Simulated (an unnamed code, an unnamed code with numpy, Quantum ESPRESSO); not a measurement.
# MgH2 (invented, CdI2 type): band edges in two programs, part 4 of 4

Wanted: the same band-edge quantities of MgH2 (invented, CdI2 type) from two programs at one cell.

Quantum ESPRESSO 7.5 and the unnamed code; DFT LDA, scalar-relativistic, plane waves, GBRV ultrasoft pseudopotentials (the session's first sound run).

So far. Step 7 (Zone-centre phonons and dielectric response, Quantum …): The three lowest modes stand at up to 24 cm⁻¹ in size, where pure translations would give zero. Step 8 (Modes, infrared intensities and the static constant …): The highest mode in this list at Γ, 1103.6 cm⁻¹, is mostly motion of H (100 % of the kinetic energy). The infrared spectrum is led by the line at 860 cm⁻¹ (E_u L_3' I), followed by 831 (A_2u L_2' I).

### Step 9. Bands over the whole zone, the unnamed code

This step: DFT LDA, scalar-relativistic, plane waves, PAW; PAW set soft_1 (unnamed code).

Input file input.yaml:

```yaml
crystal:
  lattice:
    - [2.9671229351, -3.0e-10, 0.0]
    - [-1.4835614673, 2.5696038381, 0.0]
    - [0.0, 0.0, 4.183560122]
  atoms:
    - { symbol: Mg, position: [0.0, 0.0, 0.0] }
    - { symbol: H, position: [0.3333333333, 0.6666666667, 0.2234691055] }
    - { symbol: H, position: [0.6666666667, 0.3333333333, 0.7765308945] }
kpoints:
  mp_grid: { grid: [9, 9, 6] }
  band_path:
    path:
      - [[0.0, 0.0, 0.0], [0.5, 0.0, 0.0], [0.33333333, 0.33333333, 0.0], [0.0, 0.0, 0.0], [0.0, 0.0, 0.5], [0.5, 0.0, 0.5], [0.33333333, 0.33333333, 0.5], [0.0, 0.0, 0.5]]
      - [[0.5, 0.0, 0.5], [0.5, 0.0, 0.0]]
      - [[0.33333333, 0.33333333, 0.5], [0.33333333, 0.33333333, 0.0]]
    npoints: 8
hamiltonian:
  xc: lda
  pseudopotentials: { kind: paw, paw: { folder: soft_1 }, xc_functional: pbe }
scf:
  occupations: { method: gaussian, width: 0.01 }
  n_extra_bands: 9
output:
  eigenvalues: true
  boltztrap: { nscf_kmesh: [18, 18, 10] }
checkpoint:
  read: start.run
  write: ck
  compress: false
  write_wavefunctions: false
  write_every: 100000
```

Run with:

```console
$ dft run input.yaml --threads 4 --pin off --max-ram 9216MiB --backend cpu --events-out ev --progress --plain --runs-dir out
```

Numbers of over 12 decimals in the logs are rounded to 6 here.

The program printed:

```text
scf.n_extra_bands = 9 over 6 filled bands (N_el = 12.0): the run solves 15 bands
Engine: dft, x86_64-unknown-linux-gnu
Pseudopotentials: kind: paw
Pseudopotential: Mg, paw, valence charge 10, recommended cutoff 420 eV (normal), soft_1/Mg.paw
Pseudopotential: H, paw, valence charge 1, recommended cutoff 420 eV (normal), soft_1/H.paw
Functional definition: SPW92
  exchange = slater_x
  correlation = pw_c
[...]
--- Band table (eV; the first three rows and the last of 62) ---
  k-point 0: bands = [... 2 lower, -38.9752, -38.9752, -5.2648, 0.8693, 6.5640, 14.4688, 16.0900, 16.0900, ... 5 higher]
  k-point 1: bands = [... 2 lower, -38.9752, -38.9752, -5.0972, 0.1390, 7.6584, 14.5730, 16.1860, 16.1860, ... 5 higher]
  k-point 2: bands = [... 2 lower, -38.9752, -38.9752, -4.6681, -1.0951, 9.9453, 14.4030, 16.1686, 16.3986, ... 5 higher]
  k-point 61: bands = [... 2 lower, -39.0171, -39.0171, 0.3146, 0.3146, 6.8770, 6.8770, 7.3125, 8.0105, ... 5 higher]
[key lines of the parts left out:]
SCF converged after 2 iterations
Free energy (F): -1933.250433 eV
Fermi energy:    3.260963 eV
```

The job ended after 2 s (4 threads of Intel Xeon Platinum 8488C (Sapphire Rapids), shared host; peak memory 0.43 GiB).

Numbers from this step:

| Quantity | Value |
| --- | --- |
| free energy | -1933.2504 eV |
| energy per atom | -644.4168 eV |
| volume per atom | 10.63 Å³/atom |
| gap on the ground-state mesh | 3.555 eV |
| direct gap on the ground-state mesh | 4.500 eV |

Electronic bands along the path, in eV, zero at the Fermi level of the run; v1 is the highest filled band, c1 the lowest empty one:

```csv
point,v2,v1,c1,c2,c3,c4
Γ,-8.53,-2.39,3.30,11.21,12.83,12.83
halfway,-7.25,-1.86,4.41,5.41,8.83,10.46
M,-4.53,-2.97,2.97,5.79,8.18,8.64
halfway,-4.19,-2.86,2.92,5.92,6.03,9.06
K,-3.26,-3.26,2.34,5.86,5.86,8.72
halfway,-6.84,-1.77,4.78,5.13,6.79,10.56
Γ,-8.53,-2.39,3.30,11.21,12.83,12.83
halfway,-8.16,-3.75,5.48,11.34,12.84,13.03
A,-7.62,-4.98,8.50,10.18,13.26,13.26
halfway,-6.38,-3.96,4.63,7.34,10.69,11.18
L,-3.96,-2.91,1.93,2.52,10.10,10.18
halfway,-3.66,-2.78,2.39,2.93,6.16,7.53
H,-2.95,-2.95,3.62,3.62,4.05,4.75
halfway,-6.00,-3.65,4.16,6.86,8.60,9.48
A,-7.62,-4.98,8.50,10.18,13.26,13.26
jump to L,-3.96,-2.91,1.93,2.52,10.10,10.18
halfway,-4.29,-2.90,2.21,3.96,8.80,9.70
M,-4.53,-2.97,2.97,5.79,8.18,8.64
jump to H,-2.95,-2.95,3.62,3.62,4.05,4.75
halfway,-3.11,-3.11,2.85,4.53,4.53,6.78
K,-3.26,-3.26,2.34,5.86,5.86,8.72
```

The electronic bands as a text plot (rows in eV, shown from -8.5 to 4.8 only):

```
    4.5 |   +          ++ +    +      + +    ++ ++        +   +
    3.9 |  + +             +                  ++   +         +
    3.4 |++   +        +    +++        + +   ++   +      +   +
    2.8 |      +++++  +                    +++ +++      +  ++ ++
    2.3 |           ++                  + +++            ++     +
    1.7 |                                ++             +
    1.2 |
    0.6 |
    0.0 |
   -0.5 |
   -1.1 |
   -1.6 |   **          **
   -2.2 |***  *        *  ****
   -2.7 |      *****  *       *          *********      *****
   -3.3 |           **         *       **    * *  *          ****
   -3.8 |          *  *         *     *   ***      *    *
   -4.4 |       ***              *   *   *      **  **   ****
   -4.9 |      *       *          ***   *         *   **
   -5.5 |                              *
   -6.0 |     *         *                          *
   -6.6 |    *           *            *             *
   -7.1 |   *                       **               *
   -7.7 |  *              *      ***                  **
   -8.2 |**                ******
         Γ      M    K       Γ    A       L   H       A|L  M|H  K
```

On this path the gap is indirect, 3.66 eV, with the valence top between K and Γ and the conduction bottom between A and L. The least direct gap is 4.76 eV.

### Step 10. Effective masses, the unnamed code

input.yaml, the sections that differ from step 9:

```yaml
kpoints:
  mp_grid: { grid: [9, 9, 6] }
output:
  eigenvalues: true
  eigenstates:
    kpoints:
      - [0.0, 0.445854347, -0.386517022]
      - [0.003777858, 0.443965418, -0.386517022]
      - [0.0, 0.449126068, -0.386517022]
      - [0.0, 0.445854347, -0.381190348]
      - [0.002671349, 0.446832128, -0.386517022]
      - [0.002671349, 0.442205216, -0.386517022]
      - [0.002671349, 0.444518672, -0.382750494]
      - [0.002671349, 0.444518672, -0.390283549]
      [... 151 more points cut here ...]
# crystal, hamiltonian, scf, checkpoint: as in step 9
```

The program printed:

```text
[...]
Crystal: 3 atoms, lattice volume = 31.897 Å³
Basis set: ecut = 420 eV, 613 PW (Γ)
Bands: 15, of which v1, the nominal top of the filled ones, is band 6 counted from 1 (5 counted from 0)
Symmetry: 12 space group operations
[...]
k-points: 62 of 486
[...]
--- Band table (eV; the first three rows and the last of 62) ---
  k-point 0: bands = [... 2 lower, -38.9752, -38.9752, -5.2648, 0.8693, 6.5640, 14.4688, 16.0900, 16.0900, ... 5 higher]
  k-point 1: bands = [... 2 lower, -38.9752, -38.9752, -5.0972, 0.1390, 7.6584, 14.5730, 16.1860, 16.1860, ... 5 higher]
  k-point 2: bands = [... 2 lower, -38.9752, -38.9752, -4.6681, -1.0951, 9.9453, 14.4030, 16.1686, 16.3986, ... 5 higher]
  k-point 61: bands = [... 2 lower, -39.0171, -39.0171, 0.3146, 0.3146, 6.8770, 6.8770, 7.3125, 8.0105, ... 5 higher]
[key lines of the parts left out:]
SCF converged after 2 iterations
Free energy (F): -1933.250433 eV
Fermi energy:    3.260963 eV
```

Elapsed: 0.95 s, on 4 threads; peak memory 0.38 GiB; 2.8 s of CPU time.

Numbers from this step:

* gap: 3.490 eV
* least direct gap at the extrema: 4.522 eV

Principal masses from central differences at 0.008 and 0.03 1/Å; none where several bands meet, where no mass tensor could be fitted or where the gap at the point is too small for a parabola. Band extrema:

```
      band           point      k1      k2       k3  valleys in the zone  degeneracy  E - E_VBM (eV)  direct gap there (eV)  m1 (m_e)  m2 (m_e)  m3 (m_e)  DOS mass of one valley (m_e)  conductivity mass (m_e)  non-parabolicity (1/eV)
conduction  (0,0.45,-0.39)       0  0.4459  -0.3865                    6           1            3.49                  4.522     0.271     0.736      1.07                         0.597                    0.501                        -
conduction               K  0.3333  0.3333        0                    2           1            4.09                  5.598     0.402     0.402      1.04                         0.553                    0.506                        -
   valence        Γ-K 0.55   0.184  0.1852        0                    6           1               0                  6.524      0.59     0.869      3.45                          1.21                    0.956                        -
```

Cartesian directions of the cell. Directional masses, by row:

```
      band           point  branch from the edge  offset from the edge (eV)  m along 100 (m_e)  m along 010 (m_e)  m along 001 (m_e)  m along 110 (m_e)  m along 101 (m_e)  m along 011 (m_e)  m along 111 (m_e)
conduction  (0,0.45,-0.39)                     1                          0               1.07              0.282              0.669              0.445              0.821              0.325              0.423
conduction               K                     1                          0              0.402              0.402               1.04              0.402              0.581              0.581              0.506
   valence        Γ-K 0.55                     1                          0               1.98               1.06               0.59              0.917              0.959              0.741              0.784
```

The refined gap is 3.490 eV, 65 meV under the value on the ground-state mesh, which misses an extremum.

### Step 11. Transport from the interpolated bands, the unnamed code

This step: DFT LDA, scalar-relativistic, plane waves, PAW; PAW set soft_1 (unnamed code with numpy post-processing).

Numbers from this step:

| Property | Result |
| --- | --- |
| gap used | 3.490 eV |

Mean of the diagonal. Table of Seebeck coefficient by n-type doping:

```csv
n-type doping (cm^-3),300 K (μV/K),600 K (μV/K),900 K (μV/K)
1.0e17,-776,-866,-919
1.0e18,-578,-668,-721
3.0e18,-483,-573,-626
1.0e19,-380,-470,-522
3.0e19,-288,-376,-428
1.0e20,-192,-275,-326
3.0e20,-116,-188,-236
1.0e21,-56.8,-107,-146
```

Mean of the diagonal. Seebeck coefficient against p-type doping:

```csv
p-type doping (cm^-3),300 K (μV/K),600 K (μV/K),900 K (μV/K)
1.0e17,892,969,1010
1.0e18,694,771,811
3.0e18,599,676,717
1.0e19,496,572,613
3.0e19,402,478,518
1.0e20,300,374,415
3.0e20,211,281,321
1.0e21,121,181,219
```

Settings: bands on 18×18×10 points, 1870 star functions (5 a point), sums on 96×96×55; no shift of the gap.

The thermal density-of-states mass of electrons, 2 mₑ, agrees with 2.0 mₑ from the curvature and the valley count.

### Step 12. Deformation potentials, the unnamed code

Numbers from this step:

| Item | Value |
| --- | --- |
| conduction volume potential | 1.336 eV, from the deepest semicore band |
| valence volume potential | 1.513 eV, from the deepest semicore band |
| longitudinal constants | 121.3, 121.3, 17.6 GPa, along x, y and z of the run's Cartesian frame, ions relaxed |
| effective acoustic potentials | 2.98, 3.73 eV, electrons and holes, as the scattering model takes them: the volume part, with a shear part where a uniaxial potential or b and d were obtained; below cubic symmetry the r.m.s. over the strain directions that were run, each counted once |
| bulk modulus | 14.8 GPa |
| volume deformation potential of the gap | -0.177 eV, dE_gap/dlnV |
| pressure coefficient of the gap | -253.1 meV/GPa |

Central differences at +-0.005; hydro per unit volume strain; mean over a degenerate set; potential at the nuclei: smooth potential under a Gaussian of 0.2 Å, mean over atoms; neither reference gives absolute potentials. Deformation, by row:

```
strain        band           point  kx (Å⁻¹)  ky (Å⁻¹)  kz (Å⁻¹)  dE/d(strain), from the electrostatic potential at the nuclei (eV)  the same from the deepest semicore band (eV)  lowest branch less the mean (eV)  highest branch less the mean (eV)
 hydro  conduction  (0,0.45,-0.39)    -0.944     0.545     0.581                                                             -0.099                                         1.336                                 -                                  -
 hydro  conduction               K    -1.412         0         0                                                             -2.768                                        -1.332                                 -                                  -
 hydro     valence        Γ-K 0.55    -0.782     0.001         0                                                              0.077                                         1.513                                 -                                  -
    xx  conduction  (0,0.45,-0.39)    -0.944     0.545     0.581                                                             -3.568                                        -1.468                                 -                                  -
    xx  conduction  (0,0.45,-0.39)         0     -1.09     0.581                                                              4.192                                         6.291                                 -                                  -
    xx  conduction               K    -1.412         0         0                                                             -6.213                                        -4.114                                 -                                  -
    xx     valence        Γ-K 0.55    -0.782     0.001         0                                                              0.767                                         2.866                                 -                                  -
    xx     valence        Γ-K 0.55     -0.39    -0.678         0                                                              2.425                                         4.525                                 -                                  -
    xx     valence        Γ-K 0.55    -0.392    -0.676         0                                                              2.405                                         4.505                                 -                                  -
    zz  conduction  (0,0.45,-0.39)    -0.944     0.545     0.581                                                              1.673                                         1.769                                 -                                  -
    zz  conduction               K    -1.412         0         0                                                              4.131                                         4.226                                 -                                  -
    zz     valence        Γ-K 0.55    -0.782     0.001         0                                                             -3.486                                         -3.39                                 -                                  -
```

One per cent more volume, by uniform scaling, moves the gap of 3.49 eV by -2 meV.

### Step 13. Zone-centre phonons and dielectric response, the unnamed code

Phonons follow from the second derivative of the energy, found here by linear response.

This step: DFT LDA, scalar-relativistic, plane waves, PAW; PAW set soft_1 (unnamed code).

input.yaml, the sections that differ from step 10:

```yaml
scf:
  occupations: { method: fixed }
output:
  eigenvalues: true
phonons:
  method: dfpt
  dielectric: true
  rigid_motions: translations
# crystal, kpoints, hamiltonian: as in step 10
# checkpoint: removed
```

The program printed:

```text
[...]
Crystal: 3 atoms, lattice volume = 31.897 Å³
Basis set: ecut = 420 eV, 613 PW (Γ), exchange–correlation on 40×40×60 points (8 copies of the dense FFT grid, shifted against one another)
Bands: 10, of which v1, the nominal top of the filled ones, is band 6 counted from 1 (5 counted from 0)
Symmetry: 12 space group operations
k-points: 140 of 486 (irreducible under 2 space group operations, time reversal used)
[...]
optical modes at Γ + LO–TO along q̂ = [1.0000, 0.0000, 0.0000]:
      ω (cm⁻¹)  modes    IR ((D/Å)²/amu)
[...]
optical modes at Γ + LO–TO along q̂ = [0.0000, 1.0000, 0.0000]:
      ω (cm⁻¹)  modes    IR ((D/Å)²/amu)
[...]
optical modes at Γ + LO–TO along q̂ = [0.0000, 0.0000, 1.0000]:
      ω (cm⁻¹)  modes    IR ((D/Å)²/amu)
        857.37      2            92.6341
       1022.77      1            18.4601
       1037.57      1             0.0000
       1101.56      2             0.0000
[key lines of the parts left out:]
SCF converged after 7 iterations
Free energy (F): -1933.250434 eV
Fermi energy:    1.483430 eV
```

The job ended after 10 s (4 threads; peak memory 0.6 GiB; 35 s of CPU time).

This step gave:

```
VBM k       : 0.2222, 0.1111, 0
CBM k       : 0.4444, 0, 0.3333
point group : -3m
```

ε∞:

```
4.21 0.00 0.00
0.00 4.21 0.00
0.00 0.00 3.46
```

ε₀ (ions relaxed, fixed cell):

```
8.42 0.00 0.00
0.00 8.42 0.00
0.00 0.00 5.25
```

Born charge (rows field, columns displacement) (e), principal values of the symmetric part by kind of site:

```
atom  atoms with these values    low  middle   high   mean
 Mg1                        1   1.22    1.93   1.93   1.70
  H2                        2  -0.97   -0.97  -0.61  -0.85
```

In full for H2:

```
-0.97  0.00  0.00
 0.00 -0.97  0.00
 0.00  0.00 -0.61
```

The ions raise the dielectric constant from 3.96 to 7.36, as means over the axes. At Γ itself the modes leave out the LO-TO term; with it the longitudinal polar modes lie above their transverse partners.

### Step 14. Results

| Property | Result |
| --- | --- |
| gap | 3.49 (Quantum ESPRESSO), 3.49 (unnamed code) eV |
| electron conductivity mass | 0.501 (Quantum ESPRESSO), 0.501 (unnamed code) mₑ |
| Seebeck, n-type 1e19 cm⁻³, 300 K | -380 (Quantum ESPRESSO), -380 (unnamed code) µV/K |
| Seebeck, p-type 1e19 cm⁻³, 300 K | 496 (Quantum ESPRESSO), 496 (unnamed code) µV/K |
| volume deformation potential of the gap | -0.165 (Quantum ESPRESSO), -0.177 (unnamed code) eV |
| pressure coefficient of the gap | -261 (Quantum ESPRESSO), -253 (unnamed code) meV/GPa |
| bulk modulus | 14.5 (Quantum ESPRESSO), 14.8 (unnamed code) GPa |
| ε∞ | 3.98 (Quantum ESPRESSO), 3.96 (unnamed code) |
| static dielectric constant | 7.38 (Quantum ESPRESSO), 7.36 (unnamed code) |

What this shows: The gaps differ by 2 meV. Among the quantities of the table that exceed 0.2 in their units, and the masses, the largest relative difference is in the pressure coefficient of the gap (3 %), and the median over these 8 is 0.1 %. The programs use different potentials, which explains part of the differences. The dielectric responses stand on different k-meshes in the two programs, which bears on ε∞ and the Born charges. Potentials of a single edge depend on each program's reference level, so only differences of edges are ranked here. The runs shown took (CPU time) 45 s in the unnamed code, on shared hosts. The structure was relaxed in Quantum ESPRESSO beforehand. The strained runs behind the potentials are not shown. Semilocal functionals usually give gaps that are too small, and light masses that are too light along with them. The structure was built on a prototype and is not known to exist; its stability against other structures was not tested. The PAW files were made for PBE, whichever functional acts on the valence electrons. Below cubic symmetry pressure strains the axes unequally, so the pressure coefficient is built from the potentials along the axes and differs from −a/B.

[Launcher and loader lines and one remark on files are left out of these logs.]

[Logs are printed without paths, hosts, clocks, repeated set-up lines and the standing remarks that a program may print on its own settings, such as how far it seeks lower states.]

[Hosts, paths, dates, database ids (printed as entryN), source tags and the programs' standing remarks are cut or masked in the printed files.]
